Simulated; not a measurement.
# Sr5Ca3Si16 (Sr on 62 % of the Ca sites, one arrangement): spectral function in the small cell's zone, part 2 of 2

Wanted: the spectral function A(k,E) of Sr5Ca3Si16 (Sr on 62 % of the Ca sites, one arrangement) along the parent's path.

DFT, PBE, plane-wave PAW, default files, scalar-relativistic (the session's first sound run).

So far: Starting point; Relaxation; Unfolding onto the small cell.

The structure was built from a prototype and need not be the compound's stable phase.

## Step 3: Unfolding onto the small cell (continued)

Shapes are the site's partial DOS without matrix elements, which overweights lines from ligand s bands. Table of intensity by emission energy less the core level's binding energy, zero at the Fermi level; read off at these points; values in % of the unpolarised maximum:

| emission energy less the core level's binding energy (eV) | Si K-beta | Si K-beta, E along x | Si K-beta, E along y | Si K-beta, E along z | Si L2,3 |
| --- | --- | --- | --- | --- | --- |
| -23.0 | 0.526 | 0.523 | 0.523 | 0.532 | 0.362 |
| -22.0 | 0.812 | 0.811 | 0.811 | 0.812 | 0.525 |
| -21.0 | 0.683 | 0.677 | 0.677 | 0.693 | 0.500 |
| -20.0 | 0.635 | 0.626 | 0.626 | 0.652 | 0.551 |
| -19.0 | 0.843 | 0.836 | 0.836 | 0.856 | 0.737 |
| -18.0 | 1.60 | 1.61 | 1.61 | 1.57 | 1.30 |
| -17.0 | 2.99 | 3.03 | 3.03 | 2.91 | 2.69 |
| -16.0 | 1.78 | 1.76 | 1.76 | 1.82 | 1.70 |
| -15.0 | 1.18 | 1.11 | 1.11 | 1.30 | 1.72 |
| -14.0 | 1.17 | 1.06 | 1.06 | 1.38 | 2.39 |
| -13.0 | 1.45 | 1.27 | 1.27 | 1.82 | 4.02 |
| -12.0 | 2.20 | 1.85 | 1.85 | 2.92 | 8.94 |
| -11.0 | 4.62 | 3.69 | 3.69 | 6.50 | 36.9 |
| -10.0 | 10.9 | 8.35 | 8.35 | 15.9 | 99.5 |
| -9.0 | 16.2 | 11.9 | 11.9 | 24.8 | 90.3 |
| -8.0 | 18.2 | 13.7 | 13.7 | 27.4 | 59.9 |
| -7.0 | 21.2 | 17.5 | 17.5 | 28.5 | 51.7 |
| -6.0 | 26.7 | 23.5 | 23.5 | 33.0 | 38.6 |
| -5.0 | 35.0 | 31.6 | 31.6 | 42.0 | 25.6 |
| -4.0 | 87.0 | 82.5 | 82.5 | 96.0 | 16.1 |
| -3.8 | 96.6 | 93.2 | 93.2 | 103 | 16.1 |
| -3.6 | 99.8 | 98.6 | 98.6 | 102 | 15.0 |
| -3.0 | 83.9 | 86.7 | 86.7 | 78.3 | 12.1 |
| -2.0 | 94.4 | 119 | 119 | 44.7 | 8.65 |
| -1.8 | 96.5 | 126 | 126 | 36.8 | 9.25 |
| -1.7 | 96.3 | 127 | 127 | 34.4 | 10.8 |
| -1.0 | 82.7 | 104 | 104 | 38.9 | 36.8 |
| 0.0 | 33.7 | 38.6 | 38.6 | 21.3 | 16.8 |
| 1.0 | 6.24 | 7.22 | 7.22 | 4.13 | 0.815 |

Sums over each group's atoms; left-over states aren't shared out by site. Site centres, by row:

| group | element | shell | occupied states | centre of occupied part (eV) | centre up to the window's top (eV) |
| --- | --- | --- | --- | --- | --- |
| Ca | Ca | 4s | 1.009 | -5.974 | -1.159 |
| Ca | Ca | 3p | 17.79 | -21.93 | -21.93 |
| Ca | Ca | 4p | 0.1804 | -5.429 | -4.905 |
| Sr | Sr | 5s | 1.878 | -6.356 | -2.137 |
| Sr | Sr | 4p | 29.06 | -16.97 | -16.97 |
| Sr | Sr | 5p | 0.8368 | -5.814 | -5.388 |
| Si | Si | 3s | 21.57 | -7.561 | -5.787 |
| Si | Si | 3p | 52.13 | -3.692 | -2.48 |

Window up to 3.2 eV. Shell moments, by row:

| element | shell | occupied states an atom | centre of occupied part (eV) | rms width of occupied part (eV) | centre up to the window's top (eV) | rms width up to the window's top (eV) |
| --- | --- | --- | --- | --- | --- | --- |
| Ca | 4s | 0.3363 | -5.974 | 4.027 | -1.159 | 4.878 |
| Ca | 3p | 5.93 | -21.93 | 0.0743 | -21.93 | 0.0743 |
| Ca | 4p | 0.06012 | -5.429 | 3.524 | -4.905 | 3.869 |
| Si | 3s | 1.348 | -7.561 | 3.106 | -5.787 | 4.581 |
| Si | 3p | 3.258 | -3.692 | 3.019 | -2.48 | 3.499 |
| Sr | 5s | 0.3757 | -6.356 | 4.101 | -2.137 | 5.275 |
| Sr | 4p | 5.811 | -16.97 | 0.09859 | -16.97 | 0.09859 |
| Sr | 5p | 0.1674 | -5.814 | 3.409 | -5.388 | 3.74 |
| Ca | 3d* | 0.4431 | -1.543 | 1.68 | 1.54 | 1.737 |
| Sr | 4d* | 0.4431 | -1.543 | 1.68 | 1.54 | 1.737 |

Valence density in the ac plane of the conventional cell at fractional y = 0.124, with atoms of Sr and Ca and Si within 0.2 Å of it. It is the smooth field of the valence electrons, not physical close to the nuclei.

Ten steps, logarithmic in the rise over the least value, from '0' (0.1 e/Å³) to '9' (6.3 e/Å³), each cell a mean:
```
443333221111113331244443333221111113331244
333332211100123321243333332211100123321244
222221111000123333333222211111000123333333
111111110000023343321111111100000023343321
111100000000012333211222100000000012333211
453200000000112221123554310000000112221112
876300000000112211246776410000000112211136
996300011111111111367787410001111111110269
985201111111111002577776310111111111001489
863111111110000002578764111111110000001589
531112221000000002567642112221000000001466
211223221000000001344311223221000000001233
112333321000000001111112333321000000011111
223333321000001111111223333321000011111111
333223321000111222222333223321000111222222
443123321001112233333443123321001112233333
443233321111112333344443233321111112333344
```
Columns run along a (15.0 Å), rows up along c (6.2 Å), edges of the conventional cell, whose origin can differ from the input's. Atoms in or near the plane, at fractional coordinates: Sr at (0.50, 0.50), Ca at (0.00, 0.50), Si at (0.92, 0.92), Si at (0.41, 0.92), Si at (0.08, 0.08), Si at (0.59, 0.08).

Electrostatic potential energy in the ac plane of the conventional cell at fractional y = 0.124, with atoms of Sr and Ca and Si within 0.2 Å of it. With pseudopotentials it is smooth inside the atoms' cores, unlike the true potential.

Values in eV, 9 rows by 16 columns, each cell a mean:
```
 -1  -4   9   9   9   3 -46 -21  -1  -4   9   9   9   3 -46 -22
  8   9  10  10  10   1 -28   0   8   9  10  10  10   1 -28   0
  3   7  11  11  10   8   6   7   1   6  11  11  10   8   6   8
-29   3  11  10   9   9   9 -13 -41   1  11  10   9   9   9  -7
-39   5  10   8   8  10   6 -42 -47   4  10   8   8  10   7 -34
 -6   9   9   9  10  11   5 -26 -12   9   9   9  10  11   6 -17
  8   3   5  10  11  11   8   5   7   3   5  10  11  11   9   6
  1 -37  -7  10  10  10   9   7   1 -37  -7  10  10  10   9   7
-14 -46   0   9   9   9  -9 -10 -14 -46   0   9   9   9  -9 -10
```
Columns run along a (15.0 Å; values clipped at the 3rd and 97th percentile), rows up along c (6.2 Å), edges of the conventional cell, whose origin can differ from the input's. Atoms in or near the plane, at fractional coordinates: Sr at (0.50, 0.50), Ca at (0.00, 0.50), Si at (0.92, 0.92), Si at (0.41, 0.92), Si at (0.08, 0.08), Si at (0.59, 0.08).

ELF in the ac plane of the conventional cell at fractional y = 0.124, with atoms of Sr and Ca and Si within 0.2 Å of it. It is the smooth field of the valence electrons, not physical close to the nuclei.

Values, 9 rows by 16 columns, each cell a mean:
```
0.72 0.65 0.58 0.28 0.19 0.59 0.42 0.61 0.72 0.66 0.58 0.27 0.19 0.59 0.42 0.61
0.42 0.44 0.52 0.31 0.19 0.60 0.54 0.58 0.38 0.38 0.48 0.29 0.19 0.61 0.53 0.58
0.19 0.13 0.32 0.20 0.15 0.57 0.66 0.25 0.32 0.15 0.26 0.20 0.14 0.57 0.66 0.26
0.78 0.21 0.27 0.21 0.13 0.43 0.30 0.54 0.76 0.34 0.23 0.20 0.13 0.45 0.35 0.43
0.78 0.21 0.44 0.19 0.15 0.37 0.22 0.64 0.56 0.28 0.39 0.18 0.16 0.41 0.19 0.75
0.41 0.34 0.51 0.16 0.16 0.24 0.20 0.76 0.53 0.31 0.51 0.16 0.17 0.27 0.12 0.65
0.27 0.66 0.66 0.20 0.18 0.33 0.15 0.20 0.25 0.66 0.66 0.21 0.19 0.37 0.21 0.13
0.63 0.45 0.62 0.24 0.25 0.49 0.50 0.48 0.62 0.45 0.61 0.24 0.26 0.52 0.54 0.51
0.70 0.40 0.64 0.23 0.21 0.54 0.66 0.67 0.70 0.41 0.64 0.23 0.22 0.54 0.65 0.66
```
Columns run along a (15.0 Å), rows up along c (6.2 Å), edges of the conventional cell, whose origin can differ from the input's. Atoms in or near the plane, at fractional coordinates: Sr at (0.50, 0.50), Ca at (0.00, 0.50), Si at (0.92, 0.92), Si at (0.41, 0.92), Si at (0.08, 0.08), Si at (0.59, 0.08).

The spectra weight each projected shell by its atomic cross section (Dirac–Hartree–Slater) and angular factor, for linear light with the analyser at 10° from the polarisation. Broadening, on top of any smearing of the DOS itself: a Gaussian of 0.3 eV and a Lorentzian of 0.1 eV plus 0.08 times the binding energy (full widths), Fermi edge at 77 K. Curves are cut 10 eV under the photon energy, above any shell that the free atom's threshold puts out of reach, or at the lower edge of the window: 11.2 eV at 21.2 eV, 23.8 eV at 100 eV, 23.8 eV at 150 eV, 23.8 eV at 1486.7 eV and 23.8 eV at 8047.8 eV. A star in tables and legends marks shells that hold the states left over by the projection (2.8 % of the filled ones), a stand-in for orbitals that the files don't project on. Dipole terms alone, which is rough above 3 keV; no background, satellites or final-state effects.

How the area divides among the shells (%):

| shell | 21.2 eV | 100 eV | 150 eV | 1486.7 eV | 8047.8 eV |
| --- | --- | --- | --- | --- | --- |
| Ca 3p | 0.0 | 32.7 | 40.6 | 20.2 | 6.7 |
| Si 3s | 21.5 | 19.6 | 15.6 | 15.3 | 21.8 |
| Si 3p | 35.0 | 37.7 | 27.6 | 4.1 | 0.8 |
| Sr 4p | 0.0 | 6.6 | 13.8 | 59.1 | 68.6 |
| Ca 3d* | 16.5 | 2.7 | 1.4 | 0.0 | 0.0 |
| Sr 4d* | 25.5 | 0.2 | 0.6 | 0.5 | 0.1 |

Cross sections used, in Mb an electron:

| shell | 21.2 eV | 100 eV | 150 eV | 1486.7 eV | 8047.8 eV |
| --- | --- | --- | --- | --- | --- |
| Ca 3p | - | 0.22 | 0.16 | 0.0011 | 5.2e-6 |
| Si 3s | 0.13 | 0.076 | 0.041 | 5.3e-4 | 7.1e-6 |
| Si 3p | 0.15 | 0.070 | 0.034 | 8.8e-5 | 2.4e-7 |
| Sr 4p | - | 0.056 | 0.046 | 0.0018 | 2.3e-5 |
| Ca 3d* | 3.3 | 0.23 | 0.075 | 3.2e-5 | 2.4e-8 |
| Sr 4d* | 2.5 | 0.023 | 0.028 | 2.4e-4 | 5.6e-7 |

States with weight above 0.08 nearest the zero at Γ of the zone, within the window kept, -9.0 to 3.5 eV (levels that the program groups as degenerate share a row):

| E (eV) | weight, total |
| --- | --- |
| -2.11 | 0.16 |
| -2.04 | 0.81 |
| -2.00 | 0.53 |
| -1.90 | 0.37 |
| -1.90 | 0.96 |
| -1.77 | 0.53 |
| -0.68 | 0.98 |
| 0.49 | 0.97 |
| 1.14 | 0.98 |
| 1.80 | 0.94 |

States with weight above 0.08 nearest the zero at X of the zone, within the window kept, -9.0 to 3.5 eV (levels that the program groups as degenerate share a row):

| E (eV) | weight, total |
| --- | --- |
| -2.30 | 0.97 |
| -2.29 | 0.09 |
| -2.21 | 0.09 |
| -1.97 | 0.94 |
| -1.94 | 0.85 |
| 1.56 | 0.76 |
| 1.57 | 0.79 |
| 1.63 | 0.13 |
| 1.73 | 0.15 |
| 2.03 | 0.08 |

States with weight above 0.08 nearest the zero at P of the zone, within the window kept, -9.0 to 3.5 eV (levels that the program groups as degenerate share a row):

| E (eV) | weight, total |
| --- | --- |
| -1.84 | 0.24 |
| -1.82 | 0.34 |
| -1.78 | 0.36 |
| -1.66 | 0.75 |
| -1.53 | 0.24 |
| 1.10 | 0.10 |
| 1.24 | 0.83 |
| 1.28 | 0.78 |
| 1.53 | 0.14 |
| 1.56 | 0.12 |

States with weight above 0.08 nearest the zero at N of the zone, within the window kept, -9.0 to 3.5 eV (levels that the program groups as degenerate share a row):

| E (eV) | weight, total |
| --- | --- |
| -1.20 | 0.49 |
| -1.16 | 0.50 |
| -0.67 | 0.48 |
| -0.65 | 0.45 |
| -0.51 | 0.50 |
| -0.50 | 0.50 |
| -0.16 | 0.45 |
| -0.14 | 0.49 |
| 0.55 | 0.50 |
| 0.56 | 0.50 |

The largest force component on a free atom is 0.039 eV/Å, a little over the usual target of 0.03 eV/Å. At the Fermi level the DOS is 8.35 states/eV a cell, and on the broadened curves Si 3p holds 66 % of the total there.

## Step 4: With PBEsol

This step: DFT, PBEsol, plane-wave PAW, default files, scalar-relativistic.

The run is repeated with PBEsol on the same cell, to see how much the levels hang on the functional.

Contents of input.yaml:

```yaml
crystal:
  lattice:
    - [4.3643890375, 4.3643890375, 0.0]
    - [2.1821945188, -6.5465835563, 6.8611965498]
    - [6.5465835563, -2.1821945188, -6.8611965498]
  atoms:
    - { symbol: Ca, position: [0.0025262831, 0.5005716756, 0.4999409524] }
    - { symbol: Sr, position: [0.5019566935, 0.7488626543, 0.7502484205] }
    - { symbol: Ca, position: [-0.0025262831, -5.90476e-05, 0.0005716756] }
    - { symbol: Sr, position: [0.4980433065, 0.2502484205, 0.2488626543] }
    - { symbol: Sr, position: [0.5, 0.6241826035, 0.1241826035] }
    - { symbol: Sr, position: [0.0, 0.8761439519, 0.3761439519] }
    - { symbol: Ca, position: [0.5, 0.1246496758, 0.6246496758] }
    - { symbol: Sr, position: [0.0, 0.3754372753, 0.8754372753] }
    - { symbol: Si, position: [0.4152906611, 0.9167153842, 0.083485302] }
    - { symbol: Si, position: [0.9086575869, 0.1675232365, 0.3386668681] }
    - { symbol: Si, position: [0.4195056514, 0.4119635984, 0.5828107581] }
    - { symbol: Si, position: [0.9176098747, 0.6665299347, 0.8332829061] }
    - { symbol: Si, position: [0.4134813626, 0.7895014024, 0.4595403768] }
    - { symbol: Si, position: [0.9190298729, 0.0427747652, 0.7122521739] }
    - { symbol: Si, position: [0.40808111, 0.2851243351, 0.9551249713] }
    - { symbol: Si, position: [0.9183597567, 0.5421323395, 0.2125344384] }
    - { symbol: Si, position: [0.5804943486, 0.0828107581, 0.9119635984] }
    - { symbol: Si, position: [0.0823901253, 0.3332829061, 0.1665299347] }
    - { symbol: Si, position: [0.5847093389, 0.583485302, 0.4167153842] }
    - { symbol: Si, position: [0.0913424131, 0.8386668681, 0.6675232365] }
    - { symbol: Si, position: [0.5865186374, 0.9595403768, 0.2895014024] }
    - { symbol: Si, position: [0.0809701271, 0.2122521739, 0.5427747652] }
    - { symbol: Si, position: [0.59191889, 0.4551249713, 0.7851243351] }
    - { symbol: Si, position: [0.0816402433, 0.7125344384, 0.0421323395] }
kpoints:
  mp_grid: { grid: [6, 4, 4] }
scf:
  occupations: { method: fermi_dirac, width: 0.05 }
  n_extra_bands: 26
hamiltonian:
  xc: pbesol
  pseudopotentials: { kind: paw }
output:
  forces: true
  stress: true
  eigenstates:
    kpoints:
      - [0.0, 0.0, 0.0]
      - [0.08333333, -0.04166667, 0.04166667]
      - [0.16666667, -0.08333333, 0.08333333]
      - [0.25, -0.125, 0.125]
      - [0.33333333, -0.16666667, 0.16666667]
      - [0.41666667, -0.20833333, 0.20833333]
      # [... 35 more points ...]
      - [0.39324425, -0.30337788, 0.08986637]
      - [0.449422, -0.275289, 0.174133]
    e_range: [-9.0, 4.0]
    unfold: { supercell_matrix: [[1, 1, 2], [-1, 1, -1], [-1, 1, 1]] }
```

Started as:

```bash
dft run input.yaml --threads 8 --pin off --max-ram 12288MiB --backend cpu --events-out ev --progress --plain --runs-dir out
```

Wall time 42 s (8 threads of INTEL XEON PLATINUM 8581C at 2.30GHz (Emerald Rapids), shared host); peak memory 3.3 GiB; 5.5 min of CPU time.

This step gave:

```
free energy             : -32796.3243 eV
energy at zero smearing : -32796.2911 eV
smearing term TS        : 0.06641 eV
Fermi energy            : 8.212 eV
pressure                : -1.406 GPa
```

A(k,E), total over k along the path and E. Zero: Fermi level.

Values in eV⁻¹, 12 rows by 16 columns, each cell a mean:
```
3.0 2.5 1.5 1.9 1.7 1.1 1.6 2.2 2.4 2.8 3.2 2.6 2.8 3.0 2.6 3.2
3.0 1.0 2.1 1.9 0.7 0.2 1.4 1.5 1.9 2.4 3.3 2.6 1.9 1.9 1.6 1.7
1.5 3.5 2.0 1.0 1.4 1.8 1.5 0.8 0.5 2.2 1.4 2.0 2.4 1.2 0.5 0.6
1.1 1.6 1.1 0.1 0.0 0.1 0.2 1.4 2.1 1.3 1.1 0.4 0.1 0.9 1.7 0.4
0.9 0.5 0.9 1.1 0.1 0.5 1.5 2.6 2.0 1.0 0.8 1.1 1.0 1.4 1.9 2.8
3.5 1.9 1.8 2.0 3.2 2.3 1.3 0.3 0.3 1.7 3.5 3.0 2.7 2.2 1.3 1.1
1.4 0.9 0.7 0.9 0.5 1.2 1.6 2.0 2.4 2.0 1.4 2.4 1.7 1.3 1.0 1.3
0.6 1.7 1.3 1.7 1.7 1.7 1.2 0.9 0.4 0.3 0.5 0.2 0.6 0.6 1.0 1.1
0.0 0.3 0.9 0.1 0.1 0.0 0.1 0.7 0.8 0.8 0.0 0.0 0.7 1.7 1.0 0.9
0.0 0.0 0.2 0.8 0.1 0.4 0.9 0.3 0.1 0.0 0.0 0.1 0.6 0.1 0.7 0.1
0.1 0.1 0.1 0.6 1.7 1.6 0.7 0.2 0.4 0.8 0.2 0.8 0.1 0.0 0.1 0.8
1.5 1.6 1.7 0.9 0.0 0.0 0.3 1.0 0.7 0.4 1.4 0.2 0.0 0.0 0.0 0.1
```
Columns: k along the path (Å⁻¹) from 0 to 3.83 (not evenly spaced); rows upwards: E (eV) from -8.7 to 3.7.

Peaks of A(k,E) at the labelled points: for each region the eleven nearest the zero at most, each over 6 % of that point's highest, and the highest may be left out; weight and spread sum the levels within three half widths or 0.3 eV, so near peaks share levels. Peaks of the spectral function, the first 40 of 63 rows:

| point | weight on | E (eV) | A (1/eV) | weight near the peak | rms spread of levels (eV) |
| --- | --- | --- | --- | --- | --- |
| Γ | total | -2.02 | 9.899 | 3.976 | 0.126 |
| Γ | total | -1.88 | 10.21 | 3.873 | 0.114 |
| Γ | total | -1.78 | 5.315 | 3.255 | 0.092 |
| Γ | total | -0.7 | 6.16 | 0.982 | 0 |
| Γ | total | 0.44 | 6.109 | 0.974 | 0 |
| Γ | total | 1.12 | 6.371 | 0.983 | 0 |
| Γ | total | 1.74 | 5.957 | 1.006 | 0.046 |
| Γ | total | 2.66 | 19.75 | 4.767 | 0.067 |
| Γ | total | 2.78 | 12.6 | 4.756 | 0.066 |
| Γ | total | 3.08 | 1.326 | 1.156 | 0.131 |
| Γ | total | 3.24 | 1.266 | 1.127 | 0.112 |
| X | total | -7.02 | 11 | 1.983 | 0.019 |
| X | total | -3.84 | 8.08 | 1.937 | 0.038 |
| X | total | -3.78 | 8.211 | 1.937 | 0.038 |
| X | total | -2.32 | 9.289 | 2.05 | 0.044 |
| X | total | -1.96 | 10.67 | 1.961 | 0.079 |
| X | total | -1.68 | 0.962 | 1.91 | 0.093 |
| X | total | 1.56 | 9.895 | 1.856 | 0.048 |
| X | total | 2 | 0.854 | 0.302 | 0.172 |
| X | total | 2.68 | 1.998 | 0.479 | 0.094 |
| X | total | 2.88 | 1.559 | 0.559 | 0.161 |
| X | total | 3.24 | 8.343 | 1.619 | 0.048 |
| P | total | -7.02 | 10.77 | 1.99 | 0.027 |
| P | total | -3.78 | 8.995 | 1.93 | 0.031 |
| P | total | -2.52 | 12.03 | 1.907 | 0.017 |
| P | total | -1.82 | 5.594 | 1.972 | 0.112 |
| P | total | -1.66 | 5.362 | 1.93 | 0.102 |
| P | total | 1.24 | 8.657 | 1.993 | 0.112 |
| P | total | 1.52 | 1.982 | 1.064 | 0.12 |
| P | total | 3.44 | 1.269 | 0.359 | 0.099 |
| N | total | -5.5 | 5.255 | 1 | 0.025 |
| N | total | -3.46 | 12.79 | 2.969 | 0.058 |
| N | total | -1.18 | 5.513 | 0.993 | 0.02 |
| N | total | -0.66 | 6.559 | 1.986 | 0.085 |
| N | total | -0.5 | 7.038 | 2.001 | 0.091 |
| N | total | -0.14 | 6.201 | 1.012 | 0.033 |
| N | total | 0.54 | 6.173 | 0.995 | 0.002 |
| N | total | 2.12 | 5.866 | 1.01 | 0.039 |
| N | total | 2.68 | 5.954 | 1.014 | 0.041 |
| N | total | 3.34 | 6.042 | 1.959 | 0.129 |

Levels are drawn here with a half width of 0.05 eV, so heights of A(k,E) don't compare between steps with other widths.

## Step 5: Results

```json
{
 "least gap of the main run, on its meshes and path": "under 0.05 eV or none",
 "weight of the stored levels near the edges (6 eV each way at most) held by levels of under half a state": "22 %, in 20.4 levels a point",
 "strongest listed peak within 13 eV of the zero, at 1486.7 eV": "9.9 eV binding, mostly Si 3s",
 "strongest listed peak within 13 eV of the zero, at 21.2 eV": "1.1 eV binding, led by Sr 4d*"
}
```

In Sr5Ca3Si16 (Sr on 62 % of the Ca sites, one arrangement), 57 % of the unfolded weight of the stored levels near the edges (6 eV each way at most) lies in levels of weight 0.8 or more, which follow one band of the small cell, and 22 % in levels under 0.5 (counting the strongest levels, 40 or so a point); close or degenerate levels can share a band's weight without a visible splitting, and the cell has no clear gap on its mesh. At 21.2 eV the valence spectrum has its highest listed peaks within 10.8 eV at 1.1 eV (mixed, Sr 4d* leading) and 3.6 eV (Si 3p). At 1486.7 eV the valence spectrum has its highest listed peaks within 13 eV at 1.1 eV (mixed, Si 3s leading), 3.7 eV (Si 3p), 5.5 eV (Si 3s), 7.6 eV (Si 3s) and 9.9 eV (Si 3s), and the deeper Sr 4p line at 16.9 eV is higher still (without the spin–orbit splitting that a measurement shows). The shell named is the one with most of the intensity, cross sections included, not always the one with most states there. The Sr 4d* share drops to 0 % at 100 eV: its radial node makes the dipole matrix element pass through a Cooper minimum near there. Point labels of the unfolded spectra are those of the small cell's ideal zone; band tables of other cells use their own zones, and a strained cell shifts the points a little. One cell of 24 atoms and one direction of each star were sampled; over many such cells the split levels would merge into broadened bands.

[Logs are printed without paths, hosts, clocks, repeated set-up lines and the standing remarks that a program may print on its own settings, such as how far it seeks lower states.]

[Hosts, paths, dates, database ids (printed as entryN), source tags and the programs' standing remarks are cut or masked in the printed files.]

[Maps of the electrostatic potential energy from the program leave out the sawtooth potential of an applied field or a dipole correction, so their vacuum need not be flat; work functions include it.]
